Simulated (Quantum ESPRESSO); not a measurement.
# Ta (Im-3m): electron-phonon coupling

How strong is the electron-phonon coupling in Ta (Im-3m)?

Calculated with Quantum ESPRESSO 7.5; DFT LDA, scalar-relativistic, plane waves, PseudoDojo norm-conserving pseudopotentials.

## Step 1: The structure

Symmetry: Im-3m, No. 229, cubic system. Conventional cell: a = 3.303 Å, b = 3.303 Å, c = 3.303 Å, α = 90.00°, β = 90.00°, γ = 90.00°. Nearest to Ta lie 8 Ta at 2.86 Å.

## Step 2: A probe with smearing

Before anything dear is run, a loose run with smearing shows whether this is a metal and how far the cell is from rest.

The input, probe.in:

```
 &control
    calculation='scf',
    prefix='x',
    outdir='./tmp',
    pseudo_dir='./pseudo',
    tprnfor=.true.,
    tstress=.true.,
    verbosity='high',
 /
 &system
    ibrav=0,
    nat=1,
    ntyp=1,
    ecutwfc=58.0,
    occupations='smearing',
    smearing='gaussian',
    degauss=0.01,
 /
 &electrons
    conv_thr=1.0d-07,
    mixing_beta=0.7,
    electron_maxstep=100,
 /
ATOMIC_SPECIES
 Ta    180.9479  Ta.upf
CELL_PARAMETERS angstrom
    -1.651280000    1.651280000    1.651280000
     1.651280000   -1.651280000    1.651280000
     1.651280000    1.651280000   -1.651280000
ATOMIC_POSITIONS crystal
 Ta     0.000000000   0.000000000   0.000000000
K_POINTS automatic
 8 8 8 0 0 0
```

Command:

```sh
$ OMP_NUM_THREADS=1 mpirun -n 4 pw.x -nk 4 -in probe.in > probe.out
```

The log of the run:

```text
[banners, grids, parts of the stress and lines that vanish by symmetry left out]
Program PWSCF v.7.5
     Message from routine setup:
     using ibrav=0 with symmetry is DISCOURAGED, use correct ibrav instead
[...]
kinetic-energy cutoff     =      58.0000  Ry
     charge density cutoff     =     232.0000  Ry
     scf convergence threshold =      1.0E-07
[...]
Exchange-correlation= SLA  PW   NOGX NOGC
                           (   1   4   0   0   0   0   0)
[...]
48 Sym. Ops., with inversion, found
[...]
(     0          1          0      )
                  (     0          0          1      )
[...]
(  0.0000000  1.0000000 -0.0000000 )
                  ( -0.0000000 -0.0000000  1.0000000 )
[...]
(     1          0          0      )
                  (    -1         -1         -1      )
[...]
(  1.0000000  0.0000000  0.0000000 )
                  ( -0.0000000 -1.0000000 -0.0000000 )
[...]
(    -1          0          0      )
                  (     0          0         -1      )
[...]
( -1.0000000 -0.0000000  0.0000000 )
                  (  0.0000000  1.0000000 -0.0000000 )
[...]
number of k points=    29  Gaussian smearing, width (Ry)=  0.0100
[...]
End of self-consistent calculation
[...]
the Fermi energy is    18.0908 ev
!    total energy              =    -130.32812978 Ry
[...]
convergence has been achieved in   5 iterations
[...]
atom    1 type  1   force =     0.00000000    0.00000000    0.00000000
[...]
Total force =     0.000000     Total SCF correction =     0.000000
[...]
total   stress  (Ry/bohr**3)                   (kbar)     P=     -118.67
[...]
XML data file, charge density, pseudopotentials, collected wavefunctions

   JOB DONE.
```

Run time: 1.7 s. Hardware: 4 MPI ranks of Arm Neoverse V1, shared host; 6.5 s of CPU time.

Numbers from this step:

| Quantity | Value |
| --- | --- |
| volume per atom | 18.01 Å³ |
| pressure | -11.87 GPa |
| gap on the k-mesh | 0 eV |

No gap opens on this mesh, so smearing is kept; the start stands at -12 GPa.

## Step 3: Relaxing the cell and atoms

The relaxation runs at a cutoff a fifth above that of the response, since stress converges more slowly with the basis than frequencies do. Forces and stress are brought to rest with tight thresholds.

The input, relax.in:

```
 &control
    calculation='vc-relax',
    prefix='x',
    outdir='./tmp',
    pseudo_dir='./pseudo',
    tprnfor=.true.,
    tstress=.true.,
    forc_conv_thr=2.0d-05,
    etot_conv_thr=1.0d-07,
    nstep=40,
 /
 &system
    ibrav=0,
    nat=1,
    ntyp=1,
    ecutwfc=70,
    occupations='smearing',
    smearing='mv',
    degauss=0.02,
 /
 &electrons
    conv_thr=1.0d-11,
    mixing_beta=0.7,
    electron_maxstep=100,
 /
 &ions
 /
 &cell
    press_conv_thr=0.2,
 /
ATOMIC_SPECIES
 Ta    180.9479  Ta.upf
CELL_PARAMETERS angstrom
    -1.651280000    1.651280000    1.651280000
     1.651280000   -1.651280000    1.651280000
     1.651280000    1.651280000   -1.651280000
ATOMIC_POSITIONS crystal
 Ta     0.000000000   0.000000000   0.000000000
K_POINTS automatic
 16 16 16 0 0 0
```

Command:

```sh
$ OMP_NUM_THREADS=1 mpirun -n 4 pw.x -nk 4 -in relax.in > relax.out
```

The log of the run:

```text
[banners, grids, parts of the stress and lines that vanish by symmetry left out]
[banner, memory and clock lines left out]
Program PWSCF v.7.5

[...]
kinetic-energy cutoff     =      70.0000  Ry
     charge density cutoff     =     280.0000  Ry
     scf convergence threshold =      1.0E-11
[...]
energy convergence thresh.=      1.0E-07
     force convergence thresh. =      2.0E-05
     press convergence thresh. =      2.0E-01
     Exchange-correlation= SLA  PW   NOGX NOGC
                           (   1   4   0   0   0   0   0)
[...]
48 Sym. Ops., with inversion, found
[...]
number of k points=   145  Marzari-Vanderbilt smearing, width (Ry)=  0.0200
[...]
End of self-consistent calculation
[...]
the Fermi energy is    18.0872 ev
!    total energy              =    -130.32528806 Ry
[...]
convergence has been achieved in   8 iterations
[...]
atom    1 type  1   force =     0.00000000    0.00000000    0.00000000
     Total force =     0.000000     Total SCF correction =     0.000000
[...]
total   stress  (Ry/bohr**3)                   (kbar)     P=     -102.34
[...]
number of bfgs steps    =   0
[...]
CELL_PARAMETERS (angstrom)
[...]
ATOMIC_POSITIONS (crystal)
Ta               0.0000000000        0.0000000000        0.0000000000
[...]
New effective cutoffs (rho, wfc):  289.74   72.49
[...]
End of self-consistent calculation
[...]
the Fermi energy is    19.2142 ev
!    total energy              =    -130.32754997 Ry
[...]
convergence has been achieved in   6 iterations
[...]
atom    1 type  1   force =     0.00000000    0.00000000    0.00000000
     Total force =     0.000000     Total SCF correction =     0.000000
[...]
total   stress  (Ry/bohr**3)                   (kbar)     P=       -0.29
[...]
number of bfgs steps    =   1
[...]
CELL_PARAMETERS (angstrom)
[...]
ATOMIC_POSITIONS (crystal)
Ta               0.0000000000        0.0000000000        0.0000000000
[...]
New effective cutoffs (rho, wfc):  289.77   72.50
[...]
End of self-consistent calculation
[...]
the Fermi energy is    19.2174 ev
!    total energy              =    -130.32754998 Ry
[...]
convergence has been achieved in   4 iterations
[...]
atom    1 type  1   force =     0.00000000    0.00000000    0.00000000
     Total force =     0.000000     Total SCF correction =     0.000000
[...]
total   stress  (Ry/bohr**3)                   (kbar)     P=        0.02
[...]
bfgs converged in   3 scf cycles and   2 bfgs steps
[...]
End of BFGS Geometry Optimization
     Final enthalpy           =    -130.3275499800 Ry
     File ./tmp/x.bfgs deleted, as requested
[...]
CELL_PARAMETERS (angstrom)
[...]
ATOMIC_POSITIONS (crystal)
Ta               0.0000000000        0.0000000000        0.0000000000
[...]
Final scf calculation at the relaxed structure.
[...]
kinetic-energy cutoff     =      70.0000  Ry
     charge density cutoff     =     280.0000  Ry
     scf convergence threshold =      1.0E-13
[...]
press convergence thresh. =      2.0E-01
     Exchange-correlation= SLA  PW   NOGX NOGC
                           (   1   4   0   0   0   0   0)
[...]
48 Sym. Ops., with inversion, found
[...]
number of k points=   145  Marzari-Vanderbilt smearing, width (Ry)=  0.0200
[...]
c_bands:  1 eigenvalues not converged
     c_bands:  1 eigenvalues not converged
     c_bands:  1 eigenvalues not converged
[...]
End of self-consistent calculation
[...]
the Fermi energy is    19.2174 ev
!    total energy              =    -130.32754387 Ry
[...]
convergence has been achieved in   9 iterations
[...]
atom    1 type  1   force =     0.00000000    0.00000000    0.00000000
     Total force =     0.000000     Total SCF correction =     0.000000
[...]
total   stress  (Ry/bohr**3)                   (kbar)     P=       -0.02
[...]
XML data file, charge density, pseudopotentials, collected wavefunctions
```

It took 24 s on 4 MPI ranks.

Relaxation path:

| step | energy less that of the first step (eV) | largest force (eV/Å) | pressure (GPa) | volume (Å³) |
| --- | --- | --- | --- | --- |
| 1 | 0.0000 | 0.0000 | -10.23 | 18.01 |
| 2 | -0.0308 | 0.0000 | -0.03 | 17.09 |
| 3 | -0.0308 | 0.0000 | 0.00 | 17.08 |
| 4 | -0.0307 | 0.0000 | 0.00 | 17.08 |

| conventional cell, symmetrised | before | after | change |
| --- | --- | --- | --- |
| a (Å) | 3.303 | 3.245 | -1.7 % |
| b (Å) | 3.303 | 3.245 | -1.7 % |
| c (Å) | 3.303 | 3.245 | -1.7 % |
| volume (Å³/atom) | 18.01 | 17.08 | -5.1 % |

Final coordinates:

```cif
data_structure
_symmetry_space_group_name_H-M 'P 1'
_symmetry_Int_Tables_number 1
_cell_length_a 2.8102
_cell_length_b 2.8102
_cell_length_c 2.8102
_cell_angle_alpha 109.471
_cell_angle_beta 109.471
_cell_angle_gamma 109.471
_cell_volume 17.08
loop_
_atom_site_label
_atom_site_type_symbol
_atom_site_fract_x
_atom_site_fract_y
_atom_site_fract_z
_atom_site_occupancy
Ta1 Ta 0.00000 0.00000 0.00000 1
```

The last row of the table of steps is pw.x's closing run on a basis chosen anew for the final cell, so its energy can jump.

Read from the output:

* volume per atom: 17.08 Å³
* pressure: -0.002 GPa

The volume changes by -5.1 % from the cell with which this run began.

## Step 4: Ground state

The response is built on this ground state, so it is converged far tighter than an energy would need. Smearing stays on, as the first look found no gap above 0.3 eV.

The input, scf.in:

```
 &control
    calculation='scf',
    prefix='x',
    outdir='./tmp',
    pseudo_dir='./pseudo',
    tprnfor=.true.,
    tstress=.true.,
 /
 &system
    ibrav=0,
    nat=1,
    ntyp=1,
    ecutwfc=58.0,
    occupations='smearing',
    smearing='mv',
    degauss=0.02,
 /
 &electrons
    conv_thr=1.0d-12,
    mixing_beta=0.7,
    electron_maxstep=100,
 /
ATOMIC_SPECIES
 Ta    180.9479  Ta.upf
CELL_PARAMETERS angstrom
    -1.622483796    1.622483796    1.622483796
     1.622483796   -1.622483796    1.622483796
     1.622483796    1.622483796   -1.622483796
ATOMIC_POSITIONS crystal
 Ta     0.000000000   0.000000000   0.000000000
K_POINTS automatic
 16 16 16 0 0 0
```

Command:

```sh
$ OMP_NUM_THREADS=1 mpirun -n 4 pw.x -nk 4 -in scf.in > scf.out
```

The log of the run:

```text
[banners, grids, parts of the stress and lines that vanish by symmetry left out]
[banner, memory and clock lines left out]
Program PWSCF v.7.5

[...]
kinetic-energy cutoff     =      58.0000  Ry
     charge density cutoff     =     232.0000  Ry
     scf convergence threshold =      1.0E-12
[...]
Exchange-correlation= SLA  PW   NOGX NOGC
                           (   1   4   0   0   0   0   0)
[...]
48 Sym. Ops., with inversion, found
[...]
number of k points=   145  Marzari-Vanderbilt smearing, width (Ry)=  0.0200
[...]
End of self-consistent calculation
[...]
the Fermi energy is    19.2174 ev
!    total energy              =    -130.32751014 Ry
[...]
convergence has been achieved in   8 iterations
[...]
atom    1 type  1   force =     0.00000000    0.00000000    0.00000000
     Total force =     0.000000     Total SCF correction =     0.000000
[...]
total   stress  (Ry/bohr**3)                   (kbar)     P=        0.00
[...]
XML data file, charge density, pseudopotentials, collected wavefunctions
```

Wall time 4.6 s (4 MPI ranks); 18 s of CPU time.

Read from the output:

```
pressure : 0 GPa
```

The cell stands at 0 GPa, close enough for phonons.

## Step 5: Levels on a dense mesh

The coupling is a sum over pairs of states at the Fermi level and needs a much denser mesh than the density does.

scf_fit.in, as its differences from scf.in of step 4:

```diff
@@ -16,5 +16,6 @@
     degauss=0.02,
+    la2F=.true.,
  /
  &electrons
-    conv_thr=1.0d-12,
+    conv_thr=1.0d-10,
     mixing_beta=0.7,
@@ -31,2 +32,2 @@
 K_POINTS automatic
- 16 16 16 0 0 0
+ 32 32 32 0 0 0
```

Command:

```sh
$ OMP_NUM_THREADS=1 mpirun -n 4 pw.x -nk 4 -in scf_fit.in > scf_fit.out
```

The log of the run:

```text
[banners, grids, parts of the stress and lines that vanish by symmetry left out]
[banner, memory and clock lines left out]
Program PWSCF v.7.5

[...]
kinetic-energy cutoff     =      58.0000  Ry
     charge density cutoff     =     232.0000  Ry
     scf convergence threshold =      1.0E-10
[...]
Exchange-correlation= SLA  PW   NOGX NOGC
                           (   1   4   0   0   0   0   0)
[...]
48 Sym. Ops., with inversion, found
[...]
number of k points=   897  Marzari-Vanderbilt smearing, width (Ry)=  0.0200
[...]
End of self-consistent calculation
[...]
the Fermi energy is    19.2106 ev
!    total energy              =    -130.32767091 Ry
[...]
convergence has been achieved in   6 iterations
[...]
atom    1 type  1   force =     0.00000000    0.00000000    0.00000000
     Total force =     0.000000     Total SCF correction =     0.000000
[...]
total   stress  (Ry/bohr**3)                   (kbar)     P=        0.67
[...]
XML data file, charge density, pseudopotentials, collected wavefunctions
```

Wall time 20 s (4 MPI ranks).

Read from the output:

* pressure: 0.067 GPa

## Step 6: Ground state

The run on the dense mesh left its levels for the electron-phonon sums; ph.x needs the ground state on the coarse mesh, so pw.x runs once more in the same folder.

scf.in is that of step 4.

Command:

```sh
$ OMP_NUM_THREADS=1 mpirun -n 4 pw.x -nk 4 -in scf.in > scf.out
```

The log of the run:

```text
[banners, grids, parts of the stress and lines that vanish by symmetry left out]
[banner, memory and clock lines left out]
Program PWSCF v.7.5

[...]
kinetic-energy cutoff     =      58.0000  Ry
     charge density cutoff     =     232.0000  Ry
     scf convergence threshold =      1.0E-12
[...]
Exchange-correlation= SLA  PW   NOGX NOGC
                           (   1   4   0   0   0   0   0)
[...]
48 Sym. Ops., with inversion, found
[...]
number of k points=   145  Marzari-Vanderbilt smearing, width (Ry)=  0.0200
[...]
End of self-consistent calculation
[...]
the Fermi energy is    19.2174 ev
!    total energy              =    -130.32751014 Ry
[...]
convergence has been achieved in   8 iterations
[...]
atom    1 type  1   force =     0.00000000    0.00000000    0.00000000
     Total force =     0.000000     Total SCF correction =     0.000000
[...]
total   stress  (Ry/bohr**3)                   (kbar)     P=        0.00
[...]
XML data file, charge density, pseudopotentials, collected wavefunctions
```

It took 4.6 s on 4 MPI ranks; 18 s of CPU time.

This step gave:

```yaml
pressure: 0 GPa
```

(Part 1 of 3 ends here.)

[Host names and launcher messages were left out of these logs when they were recorded.]

[Logs are printed without paths, hosts, clocks, repeated set-up lines and the standing remarks that a program may print on its own settings, such as how far it seeks lower states.]

[Hosts, paths, dates, database ids (printed as entryN), source tags and the programs' standing remarks are cut or masked in the printed files.]
